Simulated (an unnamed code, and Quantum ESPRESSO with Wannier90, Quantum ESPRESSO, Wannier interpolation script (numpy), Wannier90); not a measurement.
# 2H NiF2 monolayer: Hall conductivities by two programs

The same cell of 2H NiF2 monolayer goes through two programs. Which numbers are robust?

Calculated with the unnamed code, and Quantum ESPRESSO with Wannier90; PBE, plane waves, spinors with spin–orbit coupling; Wannier interpolation.

This is a report of a sequence of runs, with most program output left out.

## 1. The structure

The cell holds 3 atoms: 1 Ni and 2 F. Its edges and angles: a = 2.306 Å, b = 2.306 Å, c = 15.340 Å, α = 90.0°, β = 90.0°, γ = 120.0°. own sheet built from covalent radii, 13 A of vacuum; start for a relaxation. Vacuum lies along c.

 

## 2. Coarse relaxation

The built sheet is only a guess, so atoms and in-plane cell are relaxed first, cheaply: no spin–orbit coupling and a coarse mesh. The height of the cell is held.

File input.yaml:

```yaml
crystal:
  lattice:
    - [2.30594, 0.0, 0.0]
    - [-1.15297, 1.997003, 0.0]
    - [0.0, 0.0, 15.34]
  atoms:
    - { symbol: Ni, position: [0.0, 0.0, 0.5], spin: 2.0 }
    - { symbol: F, position: [0.33333333, 0.66666667, 0.57641072] }
    - { symbol: F, position: [0.33333333, 0.66666667, 0.42358928] }
magnetization:
  spin_polarized: true
kpoints:
  mp_grid: { grid: [8, 8, 1] }
scf:
  occupations: { method: fermi_dirac, width: 0.05 }
  max_iter: 100
  lower_state_search: "off"
hamiltonian:
  xc: pbe
  pseudopotentials: { kind: paw, paw: { folder: soft_1 } }
relax:
  adjacent_minimum: "off"
  f_tol: 0.05
  max_steps: 40
  cell: { fix: [c, alpha, beta] }
```

Started as:

```sh
$ dft run input.yaml --threads 4 --pin off --max-ram 10240MiB --backend cpu --events-out ev --progress --plain --runs-dir out
```

Elapsed: 16 s, on 4 threads of Arm Neoverse V2, shared host; peak memory 0.4 GiB.

Step by step:

```
step  energy less that of the first step (eV)  largest force component (eV/Å)  pressure (GPa)  volume (Å³)
   1                                   0.0000                          7.9590           50.30        70.64
   2                                  -2.4009                          4.2256           27.48        77.69
   3                                  -3.7082                          1.5812           11.93        85.08
   4                                  -4.1499                          0.3549            2.36        92.75
   5                                  -4.1769                          0.0583           -0.48        95.44
   6                                  -4.1772                          0.0210           -0.53        95.37
  7*                                  -4.5228                          0.0494            4.28        95.37
   8                                  -4.7343                          0.0374            1.64       103.76
   9                                  -4.7676                          0.0695            0.04       110.25
  10                                  -4.7688                          0.0015           -0.02       109.95
 11*                                  -4.8126                          0.0083            0.43       109.95
  12                                  -4.8148                          0.0046            0.13       111.44
  13                                  -4.8146                          0.0047            0.00       112.00
 14*                                  -4.8166                          0.0044            0.01       112.00
```

Relaxation steps marked * repeat the geometry before them on a plane-wave basis chosen anew for their cell, so energy and pressure can jump there.

Forces are held to the 12 operations that the run works with; a distortion that breaks them can't arise in this run.

```
cell as run  before  after   change
      a (Å)   2.306  2.904  +25.9 %
      b (Å)   2.306  2.904  +25.9 %
```

The atoms that moved most (Å, along periodic axes as changes of fractional coordinates times the final cell, across vacuum about the mean position):

```
atom     dx     dy      dz  length
  F3  0.000  0.000  -0.047   0.047
  F2  0.000  0.000   0.047   0.047
```

The relaxed structure:

```
Ni F
1.0
     2.90356    0.00000    0.00000
    -1.45178    2.51456    0.00000
     0.00000    0.00000   15.34000
Ni F
1 2
Direct
  0.00000 0.00000 0.50000
  0.33333 0.66667 0.57949
  0.33333 0.66667 0.42051
```

## 3. Relaxation

A finer mesh and a tighter force limit finish the relaxation; a new start also renews the basis for the changed cell.

input.yaml, the sections that differ from step 2:

```yaml
crystal:
  lattice:
    - [2.9035641183, 0.0, 0.0]
    - [-1.4517820591, 2.514560288, 0.0]
    - [0.0, 0.0, 15.34]
  atoms:
    - { symbol: Ni, position: [0.0, 0.0, 0.5], spin: 2.0 }
    - { symbol: F, position: [0.3333333333, 0.6666666667, 0.5794917028] }
    - { symbol: F, position: [0.3333333333, 0.6666666667, 0.4205082972] }
kpoints:
  mp_grid: { grid: [9, 9, 1] }
relax:
  adjacent_minimum: "off"
  f_tol: 0.01
  max_steps: 60
  cell: { fix: [c, alpha, beta] }
# magnetization, scf, hamiltonian: as in step 2
```

Wall time 3.2 s (4 threads); peak memory 0.41 GiB; 12 s of CPU time.

Little changed from the start: no atom moved by 0.005 Å and no cell edge by 0.1 %.

The relaxations use PAW potentials, the runs below norm-conserving ones.

## 4. The state with spin–orbit coupling, the unnamed code

Anomalous and spin Hall currents need spin–orbit coupling here, so the states are spinors from the start. The run fixes the density and the energy scale for the windows of the Wannier step. With the coupling on, the direction of the moments lowers the symmetry and decides which components may be finite. A path through the zone is solved too, as a test for the model.

Starting order: parallel moments, majority spin along (0.00, 0.00, 1.00).

File input.yaml:

```yaml
crystal:
  lattice:
    - [2.9035641183, 0.0, 0.0]
    - [-1.4517820591, 2.514560288, 0.0]
    - [0.0, 0.0, 15.34]
  atoms:
    - { symbol: Ni, position: [0.0, 0.0, 0.5], spin: 2.0, spin_axis: [0.0, 0.0, 1.0] }
    - { symbol: F, position: [0.3333333333, 0.6666666667, 0.5794917028] }
    - { symbol: F, position: [0.3333333333, 0.6666666667, 0.4205082972] }
kpoints:
  mp_grid: { grid: [8, 8, 1] }
  band_path:
    path:
      - [0.0, 0.0, 0.0]
      - [0.5, 0.0, 0.0]
      - [0.3333333333, 0.3333333333, 0.0]
      - [0.0, 0.0, 0.0]
    npoints: 15
scf:
  occupations: { method: fermi_dirac, width: 0.05 }
  n_extra_bands: 6
  max_iter: 120
  lower_state_search: "off"
hamiltonian:
  xc: pbe
  pseudopotentials: { kind: nc_fr }
magnetization:
  noncollinear: true
  spin_orbit: true
basis:
  ecutwfc: 1070.0
output:
  write_bands: true
  eigenvalues: true
checkpoint:
  write: ck
```

The job ended after 45 s (4 threads; peak memory 1.5 GiB).

This step gave:

| Property | Result |
| --- | --- |
| Fermi energy | -3.122 eV |
| magnetization | 1.985 μB |

The run ends ferromagnetic, in the typed pattern.

The cutoff lies under the one recommended for these potentials, to save time; total energies need not be converged at it.

## 5. Topological invariants

The run restarts from the converged density, follows the filled states over planes of the zone, and reads parities where the symmetry of the state allows it.

input.yaml, the sections that differ from step 4:

```yaml
kpoints:
  mp_grid: { grid: [8, 8, 1] }
checkpoint:
  read: ck
output:
  topological_invariants: true
# crystal, scf, hamiltonian, magnetization, basis: as in step 4
```

It took 51 s on 4 threads; peak memory 1.9 GiB.

Planes of the zone:

```
normal   place                         result
    b3  centre  bands touch or are unresolved
```

The lowest 32 bands and the next ones touch, or come too close for this mesh to tell, so no index of the whole zone is read.

## 6. Overlaps and projections

Hall sums need up to millions of k-points, far too many to solve directly. Wannier functions carry the Hamiltonian from a coarse mesh to any point. States in the frozen window are kept exactly on the mesh, and the wide outer window gives the s and p orbitals states to project on.

Trial orbitals: Ni 4s, Ni 3d, F 2s and F 2p (28 spinor functions). The windows are counted from the Fermi energy of the run before: outer to 13.1 eV above it, frozen to 2.2 eV.

input.yaml, as its differences from that of step 5:

```diff
@@ -26,3 +26,12 @@
   read: ck
+  post_process_only: true
 output:
-  topological_invariants: true
+  wannier:
+    kmesh: [5, 5, 1]
+    projections:
+      - { species: Ni, l: s, shell: 4 }
+      - { species: Ni, l: d, shell: 3 }
+      - { species: F, l: s, shell: 2 }
+      - { species: F, l: p, shell: 2 }
+    seedname: w
+    disentanglement: { window: [-26.82, 9.99], frozen_window: [-26.82, -0.87] }
```

Elapsed: 44 s, on 4 threads; peak memory 1.3 GiB.

The run warns that some states missed the solver's threshold; the test on the path below shows whether that reached the model.

The run wrote the overlaps, projections and energies for the next step.

## 7. Interpolation on dense meshes

Now the model is summed over the zone. Several meshes show the convergence; the finer ones use the symmetry of the state to skip equivalent points.

A script picks the subspace from the projections, lowers the spread by a short descent, and takes spin and orbital operators from the orthonormalised projections. Pairs of states closer than 0.02 eV are damped in the spin and orbital sums (the key broadening serves the optics alone). Meshes are rounded to multiples of the Wannier mesh, and the results are averaged over the point group, which imposes its zeros and equalities. The tops of the windows are set anew from the energies on the Wannier mesh. The cell holds 15.3 Å along the normal, vacuum included. Logs give S/cm of that cell; tables and results give the sheet's conductance, and components with a current or field along the normal have no meaning. The axis is that of the majority spin, which the programs print as a positive magnetization.

File berry.in:

```
seed = w
model = projections
fermi_energy = -3.12158
temperature = 100
threads = 4
electrons = 24
moments = -0.000 -0.000 1.612  -0.000 -0.000 0.282  0.000 0.000 0.282
meshes = 65 65 1  140 140 1  210 210 1
reduce_mesh = true
outer_window = -26.82 8.89
frozen_window = -26.82 -0.62
subspace_iterations = 15
spread_steps = 150
start = atomic
broadening = 0.05
plane = -0.5 -0.5 -0.0  1 0 0  0 1 0
plane_points = 61
node_window = 0.2
node_mesh = 14
tight_binding_limit = true
bands_file = bands.tsv
path = 0 0 0  0.5 -0 0  0.33333333 0.33333333 0  0 0 0
check_window = 1.5
```

Started as:

```sh
$ python berry.py berry.in
```

It took 12 s on 4 threads; peak memory 0.14 GiB.

Counting electrons on the dense mesh moves the Fermi energy by +26 meV from the typed one; the mesh and smearing of the self-consistent run and the miss of the model all enter. All sums of the script use the moved value.

The model follows the run's bands within 1.5 eV of the Fermi energy to 2.2 meV r.m.s. and 8.2 meV at worst, inside the 50 and 400 meV that were set as limits.

On the meshes from coarse to fine the Hall conductance at 100 K reads 0.054, 0.054 and 0.054 e²/h. The value is small.

On the meshes from coarse to fine the spin Hall component z:xy at 100 K reads 0.017, 0.016 and 0.016 (hbar/e) e²/h. The value is small.

T = 100 K, mesh [210, 210, 1]. The anomalous Hall conductivity, xy by shift of the Fermi energy, zero at the neutral filling:

```
shift of the Fermi energy (eV)  anomalous Hall conductivity, xy (e²/h)
                         -1.50                                  -0.396
                         -1.35                                  -0.009
                         -1.20                                    -0.3
                         -1.05                                  -0.164
                         -0.95                                  -0.099
                         -0.80                                  -0.044
                         -0.65                                  -0.014
                         -0.50                                  -0.075
                         -0.35                                  -0.862
                         -0.20                                   0.054
                         -0.05                                   0.046
                          0.00                                   0.054
                          0.05                                   0.757
                          0.20                                   0.377
                          0.35                                   0.086
                          0.50                                       0
                          0.65                                   0.015
                          0.80                                       0
                          0.95                                       0
                          1.05                                       0
                          1.20                                       0
                          1.35                                       0
                          1.50                                       0
```

T = 100 K, mesh [210, 210, 1]. Table of spin Hall conductivity, z:xy by shift of the Fermi energy, zero at the neutral filling:

```
shift of the Fermi energy (eV)  spin Hall conductivity, z:xy ((hbar/e) e²/h)
                         -1.50                                         0.069
                         -1.35                                        -0.019
                         -1.20                                        -0.131
                         -1.05                                         -0.08
                         -0.95                                        -0.048
                         -0.80                                        -0.022
                         -0.65                                        -0.008
                         -0.50                                        -0.038
                         -0.35                                        -0.411
                         -0.20                                         0.015
                         -0.05                                         0.011
                          0.00                                         0.016
                          0.05                                         0.356
                          0.20                                         0.183
                          0.35                                         0.042
                          0.50                                             0
                          0.65                                         0.002
                          0.80                                        -0.002
                          0.95                                        -0.002
                          1.05                                        -0.002
                          1.20                                        -0.002
                          1.35                                        -0.002
                          1.50                                        -0.002
```

## 8. SCF on spinors, Quantum ESPRESSO

The second program starts from the same cell and the same pattern of moments (typed as fractions of the valence charge, somewhat larger).

Starting order: parallel moments, majority spin along (0.00, 0.00, 1.00).

File scf.in:

```
&control
  calculation = 'scf', prefix = 'w', outdir = './tmp', pseudo_dir = './pseudo'
/
&system
  ibrav = 0, nat = 3, ntyp = 2
  ecutwfc = 83
  occupations = 'smearing', smearing = 'fd', degauss = 0.003675
  nbnd = 39
  noncolin = .true., lspinorb = .true.
  starting_magnetization(1) = 0.167, angle1(1) = 0.0000, angle2(1) = 0.0000
/
&electrons
  conv_thr = 1e-09, mixing_beta = 0.1, mixing_mode = 'TF', electron_maxstep = 100
/
CELL_PARAMETERS angstrom
 2.90356412 -0.00000000 0.00000000
 -1.45178206 2.51456029 0.00000000
 0.00000000 0.00000000 15.34000000
ATOMIC_SPECIES
 Ni 1.0 Ni.upf
 F 1.0 F.upf
ATOMIC_POSITIONS crystal
 Ni 0.00000000 -0.00000000 0.50000000
 F 0.33333333 0.66666667 0.57949170
 F 0.33333333 0.66666667 0.42050830
K_POINTS automatic
 8 8 1 0 0 0
```

Started as:

```sh
$ OMP_NUM_THREADS=1 mpirun -n 4 pw.x -nk 4 -in scf.in > scf.out
```

Read from the output:

```
Fermi energy           : -3.120 eV
magnetization          : 0, 0, 1.99 μB
absolute magnetization : 2.05 μB
```

The run ends ferromagnetic, in the typed pattern.

## 9. States on the Wannier mesh

This interface needs every point of a uniform mesh, without symmetry, and many empty states for the outer window.

File nscf.in:

```
&control
  calculation = 'nscf', prefix = 'w', outdir = './tmp', pseudo_dir = './pseudo', verbosity = 'low'
/
&system
  ibrav = 0, nat = 3, ntyp = 2
  ecutwfc = 83
  occupations = 'smearing', smearing = 'fd', degauss = 0.003675
  nbnd = 102
  noncolin = .true., lspinorb = .true.
  starting_magnetization(1) = 0.167, angle1(1) = 0.0000, angle2(1) = 0.0000
  nosym = .true., noinv = .true.
/
&electrons
  conv_thr = 1e-09, mixing_beta = 0.1, mixing_mode = 'TF', electron_maxstep = 100, diago_full_acc = .true.
/
CELL_PARAMETERS angstrom
 2.90356412 -0.00000000 0.00000000
 -1.45178206 2.51456029 0.00000000
 0.00000000 0.00000000 15.34000000
ATOMIC_SPECIES
 Ni 1.0 Ni.upf
 F 1.0 F.upf
ATOMIC_POSITIONS crystal
 Ni 0.00000000 -0.00000000 0.50000000
 F 0.33333333 0.66666667 0.57949170
 F 0.33333333 0.66666667 0.42050830
K_POINTS crystal
25
 0.0000000000 0.0000000000 0.0000000000 0.04000000
 0.0000000000 0.2000000000 0.0000000000 0.04000000
 0.0000000000 0.4000000000 0.0000000000 0.04000000
 ... (the rest of the uniform mesh)
```

Started as:

```sh
$ OMP_NUM_THREADS=1 mpirun -n 4 pw.x -nk 4 -in nscf.in > nscf.out
```

## 10. Overlaps, projections and spin matrices

Overlaps between neighbouring points give spreads and the position operator; the spin matrices serve the spin current.

File pw2wan.in:

```
&inputpp
  outdir = './tmp', prefix = 'w', seedname = 'w'
  write_mmn = .true., write_amn = .true., write_spn = .true., spn_formatted = .true.
/
```

Started as:

```sh
$ OMP_NUM_THREADS=1 mpirun -n 4 pw2wannier90.x -in pw2wan.in > pw2wannier90.out
```

Hardware: 4 MPI ranks.

## 11. Wannier90

The subspace is chosen for smoothness across the zone with the frozen states kept; with no localisation steps the functions are the projections of the trial orbitals on that subspace.

File w.win:

```
num_wann = 28
num_bands = 94
exclude_bands = 1-8
dis_win_max = 25.9
dis_froz_max = -0.62
dis_num_iter = 100
dis_conv_tol = 1e-7
dis_mix_ratio = 0.8
num_iter = 0
conv_tol = 1e-6
conv_window = 4
num_print_cycles = 50
guiding_centres = true
spinors = true
spn_formatted = true
write_u_matrices = true
begin projections
f=0.000000,-0.000000,0.500000:s;d
f=0.333333,0.666667,0.579492:s;p
f=0.333333,0.666667,0.420508:s;p
end projections
begin unit_cell_cart
ang
 2.90356412 -0.00000000 0.00000000
 -1.45178206 2.51456029 0.00000000
 0.00000000 0.00000000 15.34000000
end unit_cell_cart
begin atoms_frac
Ni 0.00000000 -0.00000000 0.50000000
F 0.33333333 0.66666667 0.57949170
F 0.33333333 0.66666667 0.42050830
end atoms_frac
mp_grid = 5 5 1
begin kpoints
 0.0000000000 0.0000000000 0.0000000000
 0.0000000000 0.2000000000 0.0000000000
 0.0000000000 0.4000000000 0.0000000000
 ... (the rest of the uniform mesh)
end kpoints
```

Started as:

```sh
$ OMP_NUM_THREADS=1 mpirun -n 4 wannier90.x w > wannier90.out
```

Numbers from this step:

| Property | Result |
| --- | --- |
| gauge-invariant spread | 12.25 Å² |
| diagonal spread | 0.003435 Å² |
| off-diagonal spread | 3.753 Å² |
| total spread | 16.00 Å² |

Interpolated by postw90 (geninterp) along a path through the zone, the model misses the run's bands near the Fermi energy by 1.6 meV r.m.s. (5.1 meV at most).

(Continued in part 2 of 2.)

[Logs and program files are shortened in this print: banners, set-up blocks, solver, clock and traceback lines can be left out without a mark of their own.]

[Logs are printed without paths, hosts, clocks, repeated set-up lines and the standing remarks that a program may print on its own settings, such as how far it seeks lower states.]

[Hosts, paths, dates, database ids (printed as entryN), source tags and the programs' standing remarks are cut or masked in the printed files.]

[Where a cell is said to come from a database of computed structures, the database is the Materials Project.]

[Lattice constants of own cells that a recipe calls measured were typed without a cited source.]

[This study's Quantum ESPRESSO runs used version 7.5.]
